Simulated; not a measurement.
# Interface layers in Ti/MgO/Ti, part 5 of 6

The clean Ti/MgO/Ti junction against two with a changed interface. Both electrodes are Ti hcp(0001); the barrier is MgO rock salt(111) (O and O faces). In the first transport cell, after relaxation, the nearest pair of electrode and barrier is Ti–O at 1.82 Å, along the normal, at the lower face and Ti–O at 1.81 Å, along the normal, at the upper one. Added layers are forced onto the same net, whatever their own spacing. All share a net of side 2.93 Å, which strains the lower electrode by +0.0 % and the barrier by -2.5 %, against typed lattice constants near PBE's. The first steps treat the bulk electrodes alone.

PBE DFT, plane waves, PAW files (the session's first sound run).

So far, transmission at the Fermi level (a spin, zone mean): step 4 (the open system: T(E), inserted clean, atomic planes in the barrier 7) 8.8e-5; step 5 (conductance, inserted clean, atomic planes in the barrier 7) 1.3e-4.

## Step 7: Transmission over a wide range of energy, inserted 1 monolayer of Ag at the left face, gap between the electrodes 13.41 Å

This step: PBE DFT, plane waves, PAW files; ballistic transmission by layer matching between semi-infinite leads.

System of this step: Ti/1 monolayer of Ag/MgO/Ti. The cell holds 30 atoms: 22 Ti, 1 Ag, 4 O and 3 Mg. Cell: a = 2.930 Å, b = 2.930 Å, c = 73.974 Å, α = 90.0°, β = 90.0°, γ = 120.0°. Regions: left electrode, 11 atoms (11 Ti); barrier, 8 atoms (1 Ag, 4 O and 3 Mg); right electrode, 11 atoms (11 Ti). Vacuum lies along c.

A wide window again for the changed junction, to set beside the clean one.

Contents of input.yaml:

```yaml
crystal:
  lattice:
    - [2.93, 0.0, 0.0]
    - [-1.465, 2.5374544331, 0.0]
    - [0.0, 0.0, 73.9744726398]
  atoms:
    - { symbol: Ti, position: [0.33333333, 0.66666667, 0.0946272376] }
    - { symbol: Ti, position: [0.0, 0.0, 0.1261712077] }
    - { symbol: Ti, position: [0.33333333, 0.66666667, 0.1577151779] }
    - { symbol: Ti, position: [0.0, 0.0, 0.189259148] }
    - { symbol: Ti, position: [0.33333333, 0.66666667, 0.2208031181] }
    - { symbol: Ti, position: [0.0, 0.0, 0.2523470882] }
    - { symbol: Ti, position: [0.33333333, 0.66666667, 0.2838910583] }
    - { symbol: Ti, position: [0.0, 0.0, 0.3154350284] }
    - { symbol: Ti, position: [0.33333333, 0.66666667, 0.3469789986] }
    - { symbol: Ti, position: [0.0, 0.0, 0.3785229687] }
    - { symbol: Ti, position: [0.33333333, 0.66666667, 0.4087334583] }
    - { symbol: Ag, position: [0.66666667, 0.33333333, 0.4397578506] }
    - { symbol: O, position: [0.66666667, 0.33333333, 0.467767974] }
    - { symbol: Mg, position: [0.0, 0.0, 0.4816918645] }
    - { symbol: O, position: [0.33333333, 0.66666667, 0.5002532407] }
    - { symbol: Mg, position: [0.66666667, 0.33333333, 0.5154305274] }
    - { symbol: O, position: [0.0, 0.0, 0.53385365] }
    - { symbol: Mg, position: [0.33333333, 0.66666667, 0.5491004243] }
    - { symbol: O, position: [0.66666667, 0.33333333, 0.5660927637] }
    - { symbol: Ti, position: [0.66666667, 0.33333333, 0.5900493327] }
    - { symbol: Ti, position: [0.33333333, 0.66666667, 0.6214770313] }
    - { symbol: Ti, position: [0.66666667, 0.33333333, 0.6530210014] }
    - { symbol: Ti, position: [0.33333333, 0.66666667, 0.6845649716] }
    - { symbol: Ti, position: [0.66666667, 0.33333333, 0.7161089417] }
    - { symbol: Ti, position: [0.33333333, 0.66666667, 0.7476529118] }
    - { symbol: Ti, position: [0.66666667, 0.33333333, 0.7791968819] }
    - { symbol: Ti, position: [0.33333333, 0.66666667, 0.810740852] }
    - { symbol: Ti, position: [0.66666667, 0.33333333, 0.8422848221] }
    - { symbol: Ti, position: [0.33333333, 0.66666667, 0.8738287923] }
    - { symbol: Ti, position: [0.66666667, 0.33333333, 0.9053727624] }
kpoints:
  mp_grid: { grid: [12, 12, 1] }
scf:
  occupations: { method: fermi_dirac, width: 0.1 }
  max_iter: 150
hamiltonian:
  xc: pbe
output:
  transmission:
    kmesh: [18, 18]
    e_range: [-3, 3]
    de: 0.1
    leads: [[4, 6], [24, 26]]
  dos: { projected: true, e_range: [-6, 5], de: 0.05 }
  write_potential: true
  write_density: true
  volumetric_format: npy
  elf: true
```

Run with:

```sh
$ dft run input.yaml --threads 4 --pin off --max-ram 12288MiB --backend cpu --events-out ev --progress --plain --runs-dir out
```

Numbers of over 12 decimals in the logs are rounded to 6 here.

The program printed:

```text
[...]
Crystal: 30 atoms, lattice volume = 549.981 Å³
Basis set: ecut = 420 eV, 10639 PW (Γ)
Bands: 203, of which v1, the nominal top of the filled ones, is band 169 counted from 1 (168 counted from 0)
Symmetry: 6 space group operations
[...]
k-points: 19 of 144 (time reversal used)
[...]
SCF iter   1: F=—  HF=-70633.924604 eV  |F-HF|=—  |Δ(HF+E_count)|=         —  Δρ=5.08e-2  dr2=6.03e3  ethr=1.77e-3  ⟨swp⟩=10.4  Hψ=17103  notcnv=0
[...]
SCF iter  16: F=-70630.681755 eV  HF=-70630.681755 eV  |F-HF|=5.70e-8  |Δ(HF+E_count)|=   6.76e-8  Δρ=2.02e-6  dr2=6.99e-8  ethr=2.97e-11  ⟨swp⟩=6.0  Hψ=15215  notcnv=0
SCF 1 converged in 16 iterations: F = -70630.681755 eV  dr2 = 6.99e-8
[...]
transmission: 202 of 1998 steps passed
transmission: 402 of 1998 steps passed
[...]
transmission: 1998 of 1998 steps passed
[...]
SCF converged after 16 iterations
Free energy (F): -70630.681755 eV
[...]
Internal energy: -70629.696441 eV  (E = F + TS)
E sigma→0 (E₀):  -70630.189098 eV
Entropy (-TS):   -0.985314 eV (-32.844 meV/atom)
Fermi energy:    10.146437 eV
[...]
--- Band table (eV; the first three rows and the last of 19) ---
  k-point 0: bands = [... 165 lower, 10.8112, 10.8112, 10.8114, 10.8140, 10.8140, 10.8166, 10.8166, 10.8286, ... 30 higher]
  k-point 1: bands = [... 165 lower, 10.6227, 10.6280, 10.6341, 10.6444, 10.6720, 10.6766, 10.6962, 10.7316, ... 30 higher]
  k-point 2: bands = [... 165 lower, 10.2300, 10.2650, 10.2950, 10.3578, 10.3649, 10.5131, 10.5273, 10.5472, ... 30 higher]
  k-point 18: bands = [... 165 lower, 9.4761, 9.7510, 9.9341, 9.9643, 9.9887, 10.0105, 10.0118, 10.0291, ... 30 higher]
--- Transmission ---
  basis      : 61 plane waves across, 54 finite elements along
  points     : 37, standing for a mesh of 18 x 18
[...]
channels       : 5.925926e-1 a spin
[...]
slowest decay  : 0.0320 /Å at (0.2222, 0.2222)
[...]
channels       : 5.925926e-1 a spin
[...]
slowest decay  : 0.0305 /Å at (0.2222, 0.2222)
  junction   : crystal 0 to crystal 1, 19.14 to 51.11 Å
    transmission   : 5.252605e-5 a spin
[...]
```

Run time: 3.6 min. Hardware: 4 threads of Arm Neoverse V2, shared host; peak memory 3.8 GiB.

This step gave:

```yaml
free_energy: -70630.6818 eV
fermi_energy: 10.15 eV
transmission_at_the_fermi_level_a_spin_zone_mean: 5.25e-5
channels_of_the_lower_lead: 0.5926
channels_of_the_upper_lead: 0.5926
potential_step_in_the_lower_lead: 13.7 meV
potential_step_in_the_upper_lead: 13.6 meV
```

One spin. Table of transmission, zone mean by energy, zero at the Fermi level:

```csv
energy (eV),"transmission, zone mean"
-3.00,0.0884
-2.70,0.0646
-2.60,0.0813
-2.40,0.0347
-2.30,0.0372
-2.10,0.0440
-2.00,0.0601
-1.90,0.0130
-1.60,6.8e-4
-1.30,0.00267
-1.00,0.0122
-0.90,0.0166
-0.70,0.00641
-0.40,1.9e-4
-0.30,0.0113
-0.10,5.7e-5
0.00,5.3e-5
0.10,7.0e-5
0.40,9.3e-5
0.70,1.1e-4
1.00,8.5e-5
1.30,4.0e-5
1.60,2.2e-4
1.90,2.8e-5
2.10,1.5e-5
2.40,1.2e-5
2.70,9.1e-6
3.00,2.5e-5
```

One spin. Table of open channels, zone mean by energy, zero at the Fermi level:

```
energy (eV)  lower lead  upper lead
      -3.00       0.503       0.503
      -2.80       0.577       0.577
      -2.60       0.778       0.778
      -2.40       0.833       0.833
      -2.20       0.843       0.843
      -2.00       0.741       0.741
      -1.80       0.657       0.657
      -1.60       0.590       0.590
      -1.30       0.694       0.694
      -1.10       0.855       0.855
      -0.90        1.36        1.36
      -0.70        1.51        1.51
      -0.50        1.04        1.04
      -0.30       0.481       0.481
      -0.10       0.586       0.586
       0.00       0.593       0.593
       0.10       0.833       0.833
       0.30        1.17        1.17
       0.50        1.25        1.25
       0.70        1.35        1.35
       0.90        1.19        1.19
       1.10        1.06        1.06
       1.30        1.14        1.14
       1.60        1.11        1.11
       1.80        1.10        1.10
       2.00        1.10        1.10
       2.20        1.13        1.13
       2.40        1.10        1.10
       2.60        1.11        1.11
       2.80        1.21        1.21
       3.00        1.73        1.73
```

Transmission over k1 and k2. At 0.0000 eV from the Fermi level.

Ten even steps from '_' (0.00 × 1e-4) to '@' (9.73 × 1e-4):
```
____________________________________
____________________________________
____________________________________
____________________________________
______________..____________________
____________........________________
__________....@@##@@....____________
____________..##....##..____________
____________..@@......@@..__________
______________..##....##..__________
______________....@@##@@....________
__________________........__________
______________________..____________
____________________________________
____________________________________
____________________________________
____________________________________
____________________________________
```
Columns: k1 (b1) from -0.5 to 0.444; rows upwards: k2 (b2) from -0.5 to 0.444.

Open channels of the lower lead over k1 and k2. At 0.0000 eV from the Fermi level.

Ten even steps from '_' (0.00) to '@' (2.00):
```
________________________@@@@@@@@@@__
________________________@@@@@@@@@@@@
__________________________@@@@@@@@@@
@@________________________@@@@@@@@@@
@@____________@@____________@@@@@@@@
____________++++++++____________@@@@
__________@@++@@@@@@++@@____________
____________++@@@@@@@@++____________
____________++@@@@@@@@@@++__________
______________++@@@@@@@@++__________
______________@@++@@@@@@++@@________
__@@@@____________++++++++__________
@@@@@@@@@@____________@@____________
@@@@@@@@@@@@________________________
__@@@@@@@@@@________________________
__@@@@@@@@@@@@______________________
____@@@@@@@@@@______________________
________@@@@______________@@@@______
```
Columns: k1 (b1) from -0.5 to 0.444; rows upwards: k2 (b2) from -0.5 to 0.444.

Projected DOS an atom over height of the atomic layer and energy from the Fermi level. Layers: Ti Ti Ti Ti Ti Ti Ti Ti Ti Ti Ti Ag O Mg O Mg O Mg O Ti Ti Ti Ti Ti Ti Ti Ti Ti Ti Ti; projections on atoms miss part of the total, and the computed bands can run out at the top of the range; a column is the mean of 2 neighbouring layers, the last of those left over.

Ten even steps from '_' (0.00 states/eV) to '@' (2.88 states/eV), each cell a mean:
```
****####**::______::######**##
##++++++==::______..++++++++##
++::::::--::::______::::::::++
==========::==____..==========
++**++++++----..__::**++++****
++======++==++--__..--======++
::--------::..--__..--------::
==++==++++::..--::..++++==++==
==========::..--::::==========
----------..__::==..----------
::--::--::..__..::..::--::--::
..........::..::==::..........
..........::__..::--..........
__________==......--__________
__________##__....--__________
__________@@__::..::__________
__________==__..::::__________
__________**..__....__________
__________@@..____..__________
__________%%____..--__________
__________::____::==__________
__________________==__________
```
Columns: height of the atomic layer (Å) from 8.17 to 65.8 (not evenly spaced); rows upwards: energy from the Fermi level (eV) from -6 to 0.6.

Electrostatic potential energy in the ca plane at fractional y = 0.333, with atoms of Ag and O and Mg and Ti within 0.2 Å of it. With pseudopotentials it is smooth inside the atoms' cores, unlike the true potential.

Ten even steps from '0' (-34 eV) to '9' (14 eV), each cell a mean:
```
98888998888997434799878999999755799998887688
99999999999984101487214999998300489999961136
99999999999984100475002899997100289999950015
99999999999985212587325999998401589999972147
98888998888997545799889999999766899998888788
87667888667899888999999888999988999987889999
87557887556899999999998778999999999987789999
87667888667899878999999888999988999988889999
```
Columns run along c (16.0 Å, from fractional 0.37 to 0.58 of the cell; values clipped at the 3rd and 97th percentile), rows up along a (2.9 Å). Atoms in or near the plane, at fractional coordinates: Ag at (0.44, 0.67), O at (0.47, 0.67), Mg at (0.52, 0.67), O at (0.57, 0.67).

Valence density in the ca plane at fractional y = 0.333, with atoms of Ag and O and Mg and Ti within 0.2 Å of it. It is the smooth field of the valence electrons, not physical close to the nuclei.

Ten steps, logarithmic in the rise over the least value, from '0' (0 e/Å³) to '9' (24 e/Å³), each cell a mean:
```
10000011000001100011101245531123320000112310
00000000000000000000001368863356631000027861
00000000000000000000001479973367641000038972
00000000000000000000001368862246531000026751
11000011000011100011101135531123310001111210
21100122100112110112110011110001100011210001
22100122110122211122210001000000000012211001
21100112100112110112110112210001100011210001
```
Columns run along c (16.0 Å, from fractional 0.32 to 0.53 of the cell), rows up along a (2.9 Å). Atoms in or near the plane, at fractional coordinates: Ag at (0.44, 0.67), O at (0.47, 0.67), Mg at (0.52, 0.67).

ELF in the ca plane at fractional y = 0.333, with atoms of Ag and O and Mg and Ti within 0.2 Å of it. It is the smooth field of the valence electrons, not physical close to the nuclei.

Ten even steps from '0' (0.03) to '9' (0.82), each cell a mean:
```
99510232011023310179993256312322233135631332
79830000244300000599794454732677763265562366
48830000333400000697495531742799873372173378
89720010244201100499894465622566663256662365
98300343111024420158983145312322223124421322
42000587510268730003331012243112113321123311
00000698620379830000000123563113213542245312
53000577410267720014441012233112113311113311
```
Columns run along c (16.0 Å, from fractional 0.47 to 0.69 of the cell), rows up along a (2.9 Å). Atoms in or near the plane, at fractional coordinates: Mg at (0.52, 0.67), O at (0.57, 0.67), Ti at (0.59, 0.67), Ti at (0.65, 0.67).

At the Fermi level the transmission is 5.3e-5, as a zone mean for one spin on this coarse mesh. In the worse lead the potential repeats within 14 meV, which the program lets pass.

## Step 8: Conductance on a fine mesh, inserted 1 monolayer of Ag at the left face, gap between the electrodes 13.41 Å

The conductance of the changed junction, on the mesh and energies of the first conductance run.

input.yaml, as its differences from that of step 7:

```diff
@@ -45,10 +45,5 @@
   transmission:
-    kmesh: [18, 18]
-    e_range: [-3, 3]
-    de: 0.1
+    kmesh: [36, 36]
+    e_range: [-0.26, 0.27]
+    de: 0.0375
     leads: [[4, 6], [24, 26]]
-  dos: { projected: true, e_range: [-6, 5], de: 0.05 }
-  write_potential: true
-  write_density: true
-  volumetric_format: npy
-  elf: true
```

The program printed:

```text
[...]
Crystal: 30 atoms, lattice volume = 549.981 Å³
Basis set: ecut = 420 eV, 10639 PW (Γ)
Bands: 203, of which v1, the nominal top of the filled ones, is band 169 counted from 1 (168 counted from 0)
Symmetry: 6 space group operations
[...]
k-points: 19 of 144 (time reversal used)
[...]
SCF iter   1: F=—  HF=-70633.924604 eV  |F-HF|=—  |Δ(HF+E_count)|=         —  Δρ=5.08e-2  dr2=6.03e3  ethr=1.77e-3  ⟨swp⟩=10.4  Hψ=17103  notcnv=0
[...]
SCF iter  16: F=-70630.681755 eV  HF=-70630.681755 eV  |F-HF|=5.70e-8  |Δ(HF+E_count)|=   6.76e-8  Δρ=2.02e-6  dr2=6.99e-8  ethr=2.97e-11  ⟨swp⟩=6.0  Hψ=15215  notcnv=0
SCF 1 converged in 16 iterations: F = -70630.681755 eV  dr2 = 6.99e-8
[...]
transmission: 664 of 6604 steps passed
transmission: 1324 of 6604 steps passed
[...]
transmission: 6604 of 6604 steps passed
SCF converged after 16 iterations
Free energy (F): -70630.681755 eV
[...]
Internal energy: -70629.696441 eV  (E = F + TS)
E sigma→0 (E₀):  -70630.189098 eV
Entropy (-TS):   -0.985314 eV (-32.844 meV/atom)
Fermi energy:    10.146437 eV
[...]
--- Band table (eV; the first three rows and the last of 19) ---
  k-point 0: bands = [... 165 lower, 10.8112, 10.8112, 10.8114, 10.8140, 10.8140, 10.8166, 10.8166, 10.8286, ... 30 higher]
  k-point 1: bands = [... 165 lower, 10.6227, 10.6280, 10.6341, 10.6444, 10.6720, 10.6766, 10.6962, 10.7316, ... 30 higher]
  k-point 2: bands = [... 165 lower, 10.2300, 10.2650, 10.2950, 10.3578, 10.3649, 10.5131, 10.5273, 10.5472, ... 30 higher]
  k-point 18: bands = [... 165 lower, 9.4761, 9.7510, 9.9341, 9.9643, 9.9887, 10.0105, 10.0118, 10.0291, ... 30 higher]
--- Transmission ---
  basis      : 61 plane waves across, 52 finite elements along
  points     : 127, standing for a mesh of 36 x 36
[...]
filled         : 36.0 meV under the level at which it is neutral
    channels       : 6.666667e-1 a spin
[...]
slowest decay  : 0.0263 /Å at (0.2222, 0.2222)
[...]
filled         : 35.4 meV under the level at which it is neutral
    channels       : 6.666667e-1 a spin
[...]
slowest decay  : 0.0244 /Å at (0.2222, 0.2222)
  junction   : crystal 0 to crystal 1, 19.14 to 51.11 Å
    transmission   : 6.557951e-5 a spin
[...]
resistance     : 5.8160e0 Ω µm² beyond half of each lead's own
```

Wall time 4.6 min (4 threads); peak memory 3.2 GiB; 17 min of CPU time.

Numbers from this step:

```
transmission at the Fermi level (a spin, zone mean) : 6.56e-5
channels of the lower lead                          : 0.6667
channels of the upper lead                          : 0.6667
ballistic conductance of the upper lead             : 6.82e14 S/m²
junction conductance                                : 1.72e11 S/m²
error estimates by source, in the log's order       : 0.6, 32.6, 28, 44.3, 32.4 %
resistance-area product beyond the leads            : 5.816 Ω um²
```

One spin. Transmission, zone mean against energy, zero at the Fermi level:

| energy (eV) | transmission, zone mean |
| --- | --- |
| -0.260 | 2.1e-4 |
| -0.223 | 2.1e-4 |
| -0.185 | 1.0e-4 |
| -0.147 | 9.2e-5 |
| -0.110 | 8.3e-5 |
| -0.072 | 8.6e-5 |
| -0.035 | 9.9e-5 |
| 0.003 | 6.6e-5 |
| 0.040 | 6.4e-5 |
| 0.077 | 6.2e-5 |
| 0.115 | 5.9e-5 |
| 0.152 | 6.2e-5 |
| 0.190 | 6.7e-5 |
| 0.228 | 7.3e-5 |
| 0.265 | 7.5e-5 |

One spin. The open channels, zone mean, lower lead = upper lead by energy, zero at the Fermi level:

```csv
energy (eV),"open channels, zone mean, lower lead = upper lead"
-0.260,0.486
-0.223,0.514
-0.185,0.573
-0.147,0.605
-0.110,0.573
-0.072,0.596
-0.035,0.637
0.003,0.667
0.040,0.681
0.077,0.699
0.115,0.755
0.152,0.843
0.190,0.940
0.228,0.991
0.265,1.05
```

Transmission over k1 and k2. At 0.0025 eV from the Fermi level.

Values in units of 1e-4, 12 rows by 16 columns, each cell a mean:
```
0.0 0.0 0.0 0.0 0.0 0.0 0.0 0.0 0.0 0.0 0.1 0.5 0.6 0.6 0.3 0.0
0.0 0.0 0.0 0.0 0.0 0.0 0.0 0.0 0.0 0.0 0.1 0.5 0.6 0.4 0.6 0.4
0.1 0.0 0.0 0.0 0.0 0.0 0.0 0.0 0.0 0.0 0.0 0.1 0.5 0.6 0.7 0.5
0.1 0.0 0.0 0.0 0.3 2.0 1.3 1.4 1.4 0.0 0.0 0.0 0.0 0.3 0.5 0.4
0.0 0.0 0.0 0.0 0.5 2.6 7.9 7.1 5.7 2.1 0.3 0.0 0.0 0.0 0.0 0.0
0.0 0.0 0.0 0.0 0.4 3.2 6.8 2.8 3.2 6.4 2.8 0.8 0.0 0.0 0.0 0.0
0.0 0.0 0.0 0.0 0.0 0.9 4.1 5.8 3.7 4.8 6.1 1.4 0.0 0.0 0.0 0.0
0.0 0.1 0.1 0.0 0.0 0.0 0.4 2.7 5.1 6.0 3.5 1.6 0.0 0.0 0.0 0.0
0.3 0.6 0.6 0.3 0.0 0.0 0.0 0.0 1.3 0.8 1.1 0.8 0.0 0.0 0.0 0.0
0.3 0.8 0.4 0.7 0.4 0.1 0.0 0.0 0.0 0.0 0.0 0.0 0.0 0.0 0.0 0.0
0.1 0.4 0.5 0.7 0.6 0.3 0.0 0.0 0.0 0.0 0.0 0.0 0.0 0.0 0.0 0.0
0.0 0.0 0.3 0.3 0.3 0.2 0.0 0.0 0.0 0.0 0.0 0.1 0.0 0.0 0.0 0.0
```
Columns: k1 (b1) from -0.5 to 0.472; rows upwards: k2 (b2) from -0.5 to 0.472.

G = 1.7e11 S/m² (1/G = 5.82 Ω µm²), 1.4 times the clean junction, a change inside the error estimates. The largest error estimate is 44 %, from the leads' potential steps. In the worse lead the potential repeats within 14 meV, which the program lets pass, though it still puts 44 % of error on the junction's conductance through them.

(Continued in part 6 of 6.)

[Logs are printed without paths, hosts, clocks, repeated set-up lines and the standing remarks that a program may print on its own settings, such as how far it seeks lower states.]

[Hosts, paths, dates, database ids (printed as entryN), source tags and the programs' standing remarks are cut or masked in the printed files.]
